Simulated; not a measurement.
# Hcp Mg, size series (64 atoms): support functions against a reference

Aim: test how closely localised support functions follow the reference on hcp Mg, size series (64 atoms), and at what cost. A setting counts as converged where the r.m.s. difference of forces stays under 1 % of the r.m.s. force.

Method: Kohn-Sham DFT, PBE, PAW (set soft_2), plane waves.

Report form: the programs' logs are mostly left out.

### 1. Set-up

The cell holds 64 atoms: 64 Mg. Its edges and angles: a = 12.836 Å, b = 12.836 Å, c = 10.422 Å, α = 90.0°, β = 90.0°, γ = 120.0°. It derives from Mg (hcp), repeated 4×4×2. Hcp Mg (a = 3.209 Å, c = 5.211 Å), 4 x 4 x 2 conventional cells; every coordinate displaced by a Gaussian of 0.05 Å.

### 2. Plane-wave single point

The first run fixes the reference, at a cutoff of 420 eV.

File input.yaml:

```yaml
crystal:
  lattice:
    - [12.836, 0.0, 0.0]
    - [-6.418, 11.1163, 0.0]
    - [0.0, 0.0, 10.422]
  atoms:
    - { symbol: Mg, position: [0.99963, 0.9933, 0.99685] }
    - { symbol: Mg, position: [0.0884, 0.16758, 0.24904] }
    - { symbol: Mg, position: [0.00746, 0.00354, 0.49935] }
    - { symbol: Mg, position: [0.08401, 0.1658, 0.74634] }
    - { symbol: Mg, position: [0.99525, 0.25383, 0.00475] }
    - { symbol: Mg, position: [0.08014, 0.4207, 0.24776] }
    - { symbol: Mg, position: [0.99924, 0.25044, 0.4982] }
    - { symbol: Mg, position: [0.07541, 0.41852, 0.74965] }
[... 52 atom lines left out ...]
    - { symbol: Mg, position: [0.74738, 0.75372, 0.00335] }
    - { symbol: Mg, position: [0.82993, 0.91535, 0.25559] }
    - { symbol: Mg, position: [0.7512, 0.75141, 0.4994] }
    - { symbol: Mg, position: [0.84029, 0.92064, 0.75398] }
kpoints:
  mp_grid: { grid: [2, 2, 2] }
hamiltonian:
  xc: pbe
scf:
  occupations: { method: methfessel_paxton, width: 0.15 }
output:
  forces: true
  stress: true
  populations: true
  dos:
    method: { smearing: { sigma: 0.08 } }
    de: 0.1
    projected: { site_lists: { Mg: [Mg] } }
  eigenvalues: true
  write_density: true
  write_potential: true
  volumetric_format: npy
  elf: true
```

On the command line:

```bash
> dft run input.yaml --threads 4 --pin off --max-ram 8192MiB --backend cpu --events-out ev --progress --plain --runs-dir out
```

Run time: 6 min. Hardware: 4 threads of Arm Neoverse N1, shared host; peak memory 5.9 GiB; 20 min of CPU time.

The program notes that it cut back its work space to fit the memory limit.

Read from the output:

- free energy: -123123.4601 eV
- free energy per atom: -1923.8041 eV/atom
- SCF cycles: 7
- pressure: -0.3322 GPa
- r.m.s. force component: 0.1418 eV/Å
- longest force: 0.4501 eV/Å
- Fermi energy: 5.598 eV
- levels partly filled by over 2 per cent: 4
- spilling of the projection: 0.05479

The r.m.s. force component of 0.14 eV/Å sets the scale for the differences below.

### 3. Support functions low

The cell is solved in localised support functions. The level low gives here a grid of 54×54×48 points and a radius of 4.27 Å.

This step: Kohn-Sham DFT, PBE, PAW (set soft_2), localised support functions (low).

input.yaml, the sections that differ from step 2:

```yaml
scf:
  occupations: { method: methfessel_paxton, width: 0.15 }
  eigensolver: { kind: { support_functions: { accuracy: low } } }
  max_iter: 150
output:
  forces: true
  eigenvalues: true
# crystal, kpoints, hamiltonian: as in step 2
```

Wall time 6.1 min (4 threads); peak memory 2.9 GiB; 20 min of CPU time.

The program notes that the band table was not solved further than the SCF left it and it switched symmetry off.

Keys that differ from the reference: support_functions.accuracy = "low" and scf.max_iter = 150.

Forces differ from the reference by 0.42 meV/Å r.m.s., 0.29 % of their size, well within a tolerance of 1 %; the energy by -0.44 meV/atom.

### 4. Support functions medium, spacing 0.45 Å (grid laid 0.434 Å)

The grid spacing sets how fine a wave the support functions can hold. The typed value is an upper bound: the grid laid has 30×30×24 points, 0.434 Å apart at most.

This step: Kohn-Sham DFT, PBE, PAW (set soft_2), localised support functions (medium).

input.yaml, the sections that differ from step 3:

```yaml
scf:
  occupations: { method: methfessel_paxton, width: 0.15 }
  eigensolver: { kind: { support_functions: { accuracy: medium, spacing: 0.45 } } }
  max_iter: 150
# crystal, kpoints, hamiltonian, output: as in step 3
```

Wall time 2.2 min (4 threads); peak memory 1.7 GiB.

The program notes that the forces don't sum to zero within tolerance and the grid leaves an egg-box force.

Forces differ from the reference by 1512 meV/Å r.m.s., 1066 % of their size, far over a tolerance of 1 %; the energy by +1885 meV/atom. The setting is coarser than the default on purpose.

### 5. Support functions medium, spacing 0.375 Å (grid laid 0.357 Å)

The grid spacing sets how fine a wave the support functions can hold. The typed value is an upper bound: the grid laid has 36×36×30 points, 0.357 Å apart at most.

input.yaml, the sections that differ from step 4:

```yaml
scf:
  occupations: { method: methfessel_paxton, width: 0.15 }
  eigensolver: { kind: { support_functions: { accuracy: medium, spacing: 0.375 } } }
  max_iter: 150
# crystal, kpoints, hamiltonian, output: as in step 4
```

It took 3.9 min on 4 threads; peak memory 2 GiB; 13 min of CPU time.

Forces differ from the reference by 13 meV/Å r.m.s., 9.5 % of their size, far over a tolerance of 1 %; the energy by -4.5 meV/atom. The setting is coarser than the default on purpose.

### 6. Support functions medium, spacing 0.325 Å (grid laid 0.290 Å)

The grid spacing sets how fine a wave the support functions can hold. The typed value is an upper bound: the grid laid has 48×48×36 points, 0.290 Å apart at most.

input.yaml, the sections that differ from step 5:

```yaml
scf:
  occupations: { method: methfessel_paxton, width: 0.15 }
  eigensolver: { kind: { support_functions: { accuracy: medium, spacing: 0.325 } } }
  max_iter: 150
# crystal, kpoints, hamiltonian, output: as in step 5
```

Elapsed: 5.7 min, on 4 threads; peak memory 2.5 GiB.

Forces differ from the reference by 6.0 meV/Å r.m.s., 4.2 % of their size, over a tolerance of 1 %; the energy by -2.3 meV/atom. The setting is coarser than the default on purpose.

### 7. All settings compared

Differences are against the plane-wave reference (Kohn-Sham DFT, PBE, PAW (set soft_2), plane waves), whose r.m.s. force component is 0.142 eV/Å. Energies are set beside the reference only for runs with its functional, potentials and electron count. Times are for 4 threads of Arm Neoverse N1, shared host. The reference's time includes the DOS, ELF, the stress and grids, which some other runs skip.

```csv
run,"Δ force, r.m.s. (meV/Å)",share of r.m.s. force (%),Δ energy (meV/atom),cycles,time,host memory (GiB)
reference,-,-,-,7,6 min,5.9
support functions low,0.418,0.295,-0.438,9,6.1 min,2.9
"support functions medium, spacing 0.45 Å (grid laid 0.434 Å)",1512,1066,1885,10,2.2 min,1.7
"support functions medium, spacing 0.375 Å (grid laid 0.357 Å)",13.4,9.47,-4.47,11,3.9 min,2
"support functions medium, spacing 0.325 Å (grid laid 0.290 Å)",5.95,4.20,-2.31,12,5.7 min,2.5
```

### 8. The reference in detail

The comparisons rest on this run, so its electronic structure is set out here.

Length of the force by element:

```csv
element,coordination,atoms,mean length of the force (eV/Å),spread,least,most
Mg,all,64,0.226,0.0958,0.0562,0.450
```

Density of states as counts of states in windows of 0.5 eV (from the Fermi level), total and the larger projections:

```csv
from (eV),to (eV),total,Mg s
-10,-7,0.0,0.0
-7,-6.5,2.0,2.0
-6.5,-6,3.7,3.7
-6,-5.5,5.7,5.7
-5.5,-5,6.3,6.3
-5,-4.5,6.6,6.5
-4.5,-4,9.9,9.6
-4,-3.5,5.6,5.2
-3.5,-3,10.7,9.8
-3,-2.5,18.5,15.8
-2.5,-2,2.5,1.9
-2,-1.5,17.5,11.6
-1.5,-1,10.4,4.5
-1,-0.5,16.1,5.5
-0.5,0,12.5,4.7
0,0.5,13.6,6.3
0.5,1,18.7,5.1
1,1.5,6.0,0.3
1.5,2,20.0,3.4
```

The curve was stored every 0.10 eV, coarse against its broadening of 0.08 eV, so these counts are rough.

The stored curve holds about 128 of the 640 electrons; the rest, give or take the few that broadening carries across the Fermi level, lie in deeper levels below its range.

The levels nearest the highest filled one (over half full), pooled over k-points and spins:

```csv
level less the highest filled one (eV),occupation
-0.129,2.07
-0.119,2.07
-0.0876,2.05
-0.0571,1.97
-0.0487,1.94
0,1.62
0.167,0.073
0.171,0.055
0.187,-0.001
0.189,-0.007
0.192,-0.014
0.197,-0.028
```

Valence density in the ab plane at fractional z = 0.001, with atoms of Mg within 0.2 Å of it. It is the smooth field of the valence electrons, not physical close to the nuclei.

Values in e/Å³, 13 rows by 16 columns, each cell a mean:
```
 4  0  0  3  4  0  0  3  3  0  0  5  3  0  0  5
 0  0  0  0  0  0  0  0  0  0  0  0  0  0  0  0
 6  0  0  1  3  0  0  1  5  0  0  1  5  0  0  1
 7  0  0  7  5  0  0  6  6  0  0  6  5  0  0  5
 0  0  0  0  0  0  0  0  0  0  0  0  0  0  0  0
 1  0  0  0  2  0  0  0  1  0  0  0  1  0  0  0
10  0  0  6 10  0  0  6 10  0  0  7 10  0  0  6
 0  0  0  0  0  0  0  0  0  0  0  0  0  0  0  0
 0  0  0  0  0  0  0  0  0  0  0  0  0  0  0  0
 9  0  0  4 11  0  0  4 11  0  0  6 10  0  0  7
 0  0  0  2  1  0  0  1  1  0  0  2  1  0  0  1
 0  0  0  0  0  0  0  0  0  0  0  0  0  0  0  0
 7  0  0  2  9  0  0  2 10  0  0  3  8  0  0  2
```
Columns run along a (12.8 Å), rows up along b (12.8 Å). Atoms in or near the plane, at fractional coordinates: Mg at (0.00, 0.99), Mg at (0.00, 0.25), Mg at (0.00, 0.50), Mg at (0.00, 0.76), Mg at (0.26, 0.00), Mg at (0.25, 0.24), Mg at (0.25, 0.50), Mg at (0.24, 0.75), Mg at (0.51, 0.00), Mg at (0.50, 0.25), Mg at (0.50, 0.50), Mg at (0.50, 0.75), Mg at (0.75, 0.00), Mg at (0.75, 0.25) and more.

ELF in the ab plane at fractional z = 0.001, with atoms of Mg within 0.2 Å of it. It is the smooth field of the valence electrons, not physical close to the nuclei.

Values, 13 rows by 16 columns, each cell a mean:
```
0.25 0.52 0.35 0.24 0.25 0.51 0.34 0.23 0.25 0.54 0.30 0.27 0.25 0.55 0.31 0.28
0.47 0.53 0.50 0.37 0.49 0.57 0.46 0.36 0.49 0.57 0.47 0.37 0.48 0.56 0.46 0.35
0.28 0.16 0.46 0.24 0.25 0.18 0.43 0.23 0.26 0.18 0.47 0.24 0.27 0.17 0.47 0.24
0.25 0.45 0.28 0.33 0.24 0.47 0.29 0.31 0.25 0.45 0.29 0.31 0.24 0.45 0.32 0.29
0.51 0.67 0.39 0.27 0.51 0.66 0.43 0.27 0.50 0.66 0.43 0.28 0.51 0.64 0.45 0.27
0.23 0.19 0.49 0.30 0.23 0.18 0.48 0.30 0.23 0.19 0.48 0.30 0.23 0.18 0.48 0.30
0.31 0.31 0.36 0.30 0.30 0.32 0.36 0.30 0.31 0.32 0.35 0.30 0.31 0.32 0.37 0.30
0.40 0.69 0.37 0.19 0.39 0.67 0.36 0.20 0.39 0.68 0.37 0.20 0.39 0.67 0.36 0.20
0.26 0.28 0.47 0.39 0.28 0.29 0.50 0.40 0.27 0.27 0.51 0.40 0.27 0.31 0.51 0.37
0.34 0.24 0.41 0.23 0.35 0.22 0.43 0.25 0.35 0.24 0.40 0.25 0.35 0.25 0.37 0.28
0.30 0.63 0.32 0.20 0.28 0.61 0.36 0.19 0.30 0.64 0.30 0.22 0.30 0.64 0.29 0.20
0.39 0.44 0.50 0.42 0.40 0.41 0.50 0.44 0.37 0.41 0.50 0.43 0.39 0.44 0.48 0.43
0.31 0.17 0.45 0.21 0.31 0.17 0.44 0.22 0.32 0.18 0.43 0.22 0.31 0.18 0.43 0.21
```
Columns run along a (12.8 Å), rows up along b (12.8 Å). Atoms in or near the plane, at fractional coordinates: Mg at (0.00, 0.99), Mg at (0.00, 0.25), Mg at (0.00, 0.50), Mg at (0.00, 0.76), Mg at (0.26, 0.00), Mg at (0.25, 0.24), Mg at (0.25, 0.50), Mg at (0.24, 0.75), Mg at (0.51, 0.00), Mg at (0.50, 0.25), Mg at (0.50, 0.50), Mg at (0.50, 0.75), Mg at (0.75, 0.00), Mg at (0.75, 0.25) and more.

### 9. Distances and neighbours

Bonds and neighbours are counted at the geometry of the runs.

Density 1.74 g/cm³, 23.24 Å³ an atom.

Pair distribution function in bins of 0.1 Å:

```csv
r (Å),total
2.95,0.00
3.05,1.23
3.15,9.68
3.25,9.33
3.35,1.35
3.45,0.05
3.55,0.00
3.65,0.00
3.75,0.00
3.85,0.00
3.95,0.00
4.05,0.00
4.15,0.00
4.25,0.00
4.35,0.15
4.45,1.43
4.55,3.21
4.65,0.59
4.75,0.03
4.85,0.00
4.95,0.00
5.05,0.02
5.15,0.63
5.25,0.63
5.35,0.18
5.45,2.30
5.55,5.68
5.65,2.58
5.75,0.12
5.85,0.00
5.95,0.16
6.05,2.12
6.15,3.07
6.25,0.67
6.35,0.90
6.45,1.41
6.55,0.28
6.65,0.00
6.75,0.00
6.85,0.00
6.95,0.04
7.05,0.57
7.15,2.34
7.25,1.26
```

Bonds by pair of elements; cutoffs follow the first minimum of g(r), held within bounds set by covalent radii, and pairs that aren't listed don't count as bonded:

```csv
pair A-B,cutoff (Å),bonds,mean length (Å),spread (Å),shortest (Å),B about A,A about B
Mg-Mg,3.73,384,3.20,0.066,3.02,12,12
```

How many atoms have how many bonded neighbours:

```csv
element,mean,12
Mg,12,64
```

The first peak of g(r) lies near 3.20 Å. Counting bonds as in the table, all Mg atoms have 12 bonded neighbours.

Local excerpt of 13 atoms (numbers count through the whole input) about Mg29, which bears the longest force; x, y, z are measured from there.

```csv
atom,x,y,z,distance (Å),bonds,Fx,Fy,Fz (eV/Å)
Mg29,0.00,0.00,0.00,0.00,12,0.296,-0.024,-0.338
Mg30,0.10,1.87,2.40,3.04,12,0.003,0.067,0.363
Mg10,-1.49,-0.96,2.48,3.05,12,-0.102,0.050,0.112
Mg13,-3.09,0.08,-0.09,3.09,12,-0.099,-0.263,-0.109
Mg17,-1.41,2.77,-0.15,3.12,12,-0.162,0.132,0.092
Mg26,1.69,-0.86,2.51,3.15,12,0.059,-0.054,0.025
Mg9,-1.48,-2.78,-0.15,3.15,12,-0.219,0.076,0.097
Mg25,1.71,-2.74,-0.05,3.23,12,-0.005,-0.078,-0.174
Mg12,-1.51,-0.90,-2.74,3.26,12,-0.049,0.113,0.156
Mg45,3.27,0.03,-0.13,3.27,12,0.029,-0.063,0.085
Mg32,0.14,1.89,-2.68,3.28,12,-0.074,-0.143,-0.126
Mg28,1.71,-0.88,-2.68,3.29,12,-0.100,-0.170,0.041
Mg33,1.76,2.82,-0.10,3.32,12,-0.101,-0.069,-0.019
```

The column of bonds counts only the pairs Mg-Mg within 3.73 Å; other neighbours, such as metal atoms beside each other in a compound, aren't counted, and periodic images can show an atom twice.

### 10. Outcome

| Item | Value |
| --- | --- |
| free energy per atom | -1923.8041 eV/atom |
| density | 1.737 g/cm³ |
| pressure | -0.3322 GPa |
| r.m.s. force component | 0.1418 eV/Å |
| wall time of the 5 DFT runs | 24 min |

Against plane waves at 420 eV, the forces differ by 0.42 meV/Å (0.29 %) with support functions low. Differences between support functions and plane waves include what basis error the plane-wave run still has. As the typed spacing goes from 0.325 to 0.45 Å, the force difference goes from 6.0 to 1512 meV/Å, and the time from 5.7 min to 2.2 min.

Levels near the Fermi energy are neither full nor empty under the smearing, so no gap is quoted. Counting bonds as in the table, all Mg atoms have 12 bonded neighbours.

What to keep in mind: The geometry was built by rule, was displaced at random and isn't relaxed at this level: its force components are 0.14 eV/Å r.m.s.

[Logs are printed without paths, hosts, clocks, repeated set-up lines and the standing remarks that a program may print on its own settings, such as how far it seeks lower states.]

[Hosts, paths, dates, database ids (printed as entryN), source tags and the programs' standing remarks are cut or masked in the printed files.]
